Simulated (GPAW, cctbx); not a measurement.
## Reading charge transfer from structure factors

Mg3ZnS4, P-43m (no. 215), a = 5.6366 Å, b = 5.6366 Å, c = 5.6366 Å, α = 90.00°, β = 90.00°, γ = 90.00°.

```
atom  mult.       x       y       z
 Zn1      1     1/2     1/2     1/2
  S1      4  0.2558  0.2558  0.7442
 Mg1      3       0       0     1/2
```

The cell is our own: ordered zincblende alloy in the eight-atom cube, 3 of 4 Zn sites given to Mg.

Absolute values of the static structure factors of the conventional cell from DFT (PBE, GPAW) against free spherical atoms, in electrons:

| hkl | d (Å) | free atoms | crystal |
| --- | --- | --- | --- |
| 010 | 5.637 | 19.71 | 19.71 |
| 011 | 3.986 | 17.13 | 17.04 |
| 111 | 3.254 | 73.72 | 74.32 |
| 020 | 2.818 | 5.34 | 4.59 |
| 021 | 2.521 | 13.88 | 13.86 |
| 121 | 2.301 | 15.34 | 15.32 |
| 022 | 1.993 | 85.95 | 85.78 |
| 122 | 1.879 | 15.34 | 15.28 |
| 030 | 1.879 | 9.71 | 9.75 |
| 031 | 1.782 | 13.46 | 13.48 |

**Question.** Which way does charge move, and which reflections show it best?

Project each element's phase sum on the total phase. At low angle |F| should rise if density moves to atoms that scatter in phase and fall if it moves to atoms that scatter against it.

| hkl | Zn in phase | S in phase | Mg in phase | change (e) | (%) |
| --- | --- | --- | --- | --- | --- |
| 010 | +1.0 | +0.1 | -1.0 | 0.00 | 0.0 |
| 011 | +1.0 | 0.0 | -1.0 | -0.09 | -0.5 |
| 111 | +0.7 | +2.7 | +2.2 | +0.60 | +0.8 |
| 020 | +1.0 | -4.0 | +3.0 | -0.75 | -14.0 |
| 021 | +1.0 | -0.1 | -1.0 | -0.03 | -0.2 |
| 121 | +1.0 | +0.1 | -1.0 | -0.01 | -0.1 |
| 022 | +1.0 | +4.0 | +3.0 | -0.18 | -0.2 |
| 122 | +1.0 | +0.1 | -1.0 | -0.05 | -0.3 |

Low-angle reflections that set elements apart and change by more than 0.05 e: 011, 020 and 122. The real-space density gives Voronoi charges Zn +0.34, S -0.35, Mg +0.36 e. The signs that these charges predict hold for 020 and fail for 011 and 122, so the simple rule can't give the direction here. The reflections see the density near the nuclei and the atoms' change of size and shape; Voronoi cells count what crosses the midplanes.

Measured cost of the runs behind these results (Mg3ZnS4), on shared hosts:

| program | run | level | atoms | k-mesh | cutoff | hardware | wall time |
| --- | --- | --- | --- | --- | --- | --- | --- |
| GPAW | relaxation | PBE | 8 | 4×4×4 | 650 eV | 4 MPI ranks of Arm Neoverse N1 | 3.4 min |
| GPAW | SCF and density | PBE | 8 | 4×4×4 | 600 eV | 4 MPI ranks of Arm Neoverse N1 | 44 s |
| cctbx | structure factors | – | – | – | – | 1 thread of Arm Neoverse N1 | 0.53 s |

Each time is that of one step. Some steps read the files of earlier runs, which need not all be listed here.

[Outputs are excerpts: Python notices, other lines and further rows are left out; steps that failed or that the build refused (PBEsol, TPSS) are not shown.]

[Logs are printed without paths, hosts, clocks, repeated set-up lines and the standing remarks that a program may print on its own settings, such as how far it seeks lower states.]
